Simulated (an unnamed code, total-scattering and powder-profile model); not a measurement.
**What does this PDF say?**

The sample is crystalline CdCu2Si2. G(r) = 4πr[ρ(r) − ρ₀] is calculated in real space: each pair gives a Gaussian of variance (Ui + Uj)(1 − δ₂/r² + Qbroad²r²) and weight bi bj/⟨b⟩², damped by exp(−(Qdamp r)²/2) and cut at Qmax. Settings: X-ray weights (bi = Z), Uiso Cd 0.0042, Cu 0.0055, Si 0.0067 Å², Qmax 24 Å⁻¹, Qdamp 0.08 Å⁻¹, Qbroad 0.02 Å⁻¹, δ₂ 2 Å², r up to 8.0 Å.

```text
 0.90  -0.78   1.05  -0.84   1.20  -1.00   1.35  -1.12
 1.50  -1.19   1.65  -1.41   1.80  -1.39   1.95  -1.68
 2.10  -1.61   2.25  -0.49   2.40   1.42   2.55  -1.14
 2.70   0.45   2.85   1.12   3.00   2.19   3.15   5.37
 3.30   2.03   3.45  -2.88   3.60  -2.68   3.75  -0.34
 3.90   2.90   4.05  -1.16   4.20  -1.67   4.35  -2.32
 4.50  -0.62   4.65  -1.58   4.80  -3.04   4.95   3.91
 5.10   3.64   5.25  -3.25   5.40  -0.23   5.55   1.28
 5.70   3.02   5.85   2.12   6.00  -1.54   6.15   1.29
 6.30   3.42   6.45  -0.69   6.60  -3.13   6.75  -1.80
 6.90  -2.90   7.05  -3.27   7.20  -3.02   7.35   1.48
 7.50   1.28   7.65  -2.03   7.80   3.27   7.95   7.27
```
(pairs of r in Å and G in Å⁻²)

Q: Which pairs make the first peaks, at what distances and how many?

| maximum (Å) | G (Å⁻²) | heaviest pairs near it |
| --- | --- | --- |
| 2.37 | 1.6 | Cu–Si 2.379 Å, 4 per Cu on average |
| 3.19 | 5.7 | Cd–Cu 3.196 Å, 8 per Cd on average |
| 3.87 | 3.1 | Cd–Cd 3.870 Å, 4 per Cd on average; Cu–Cu 3.870 Å, 4 per Cu on average; Cd–Si 3.929 Å, 2 per Cd on average |

Weights bi bj/⟨b⟩² an atom pair: Cd–Cd 3.21, Cd–Cu 1.94, Cd–Si 0.94, Cu–Cu 1.17, Cu–Si 0.57, Si–Si 0.27.

Further pairs under 3.3 Å, not among the heaviest above: Si–Si 2.319 Å, 1 per Si; Cu–Cu 2.737 Å, 4 per Cu; Cd–Si 2.972 Å, 8 per Cd.

Below the shortest distance G follows −4πρ₀r with ρ₀ = 0.0656 Å⁻³, a slope of -0.824 Å⁻³. The cut at Qmax adds ripples of period 2π/Qmax = 0.26 Å.

The structure:

Space group I4/mmm (no. 139), a = 3.8702 Å, c = 10.1766 Å.

```
site  atom    x    y       z
  2a    Cd    0    0       0
  4d    Cu  1/2    0     1/4
  4e    Si  1/2  1/2  0.1139
```

A made-up structure: cell and coordinates come from a PBEsol relaxation of a made-up starting structure.

The run (unnamed code, cell relaxation, PBEsol, spin-polarised, CdCu2Si2, 5 atoms, k-mesh 10×10×10, cutoff 420 eV) took 94 s on 4 threads of Arm Neoverse V1, shared host.

[Logs are printed without paths, hosts, clocks, repeated set-up lines and the standing remarks that a program may print on its own settings, such as how far it seeks lower states.]

[A formula made up here can match a known compound.]
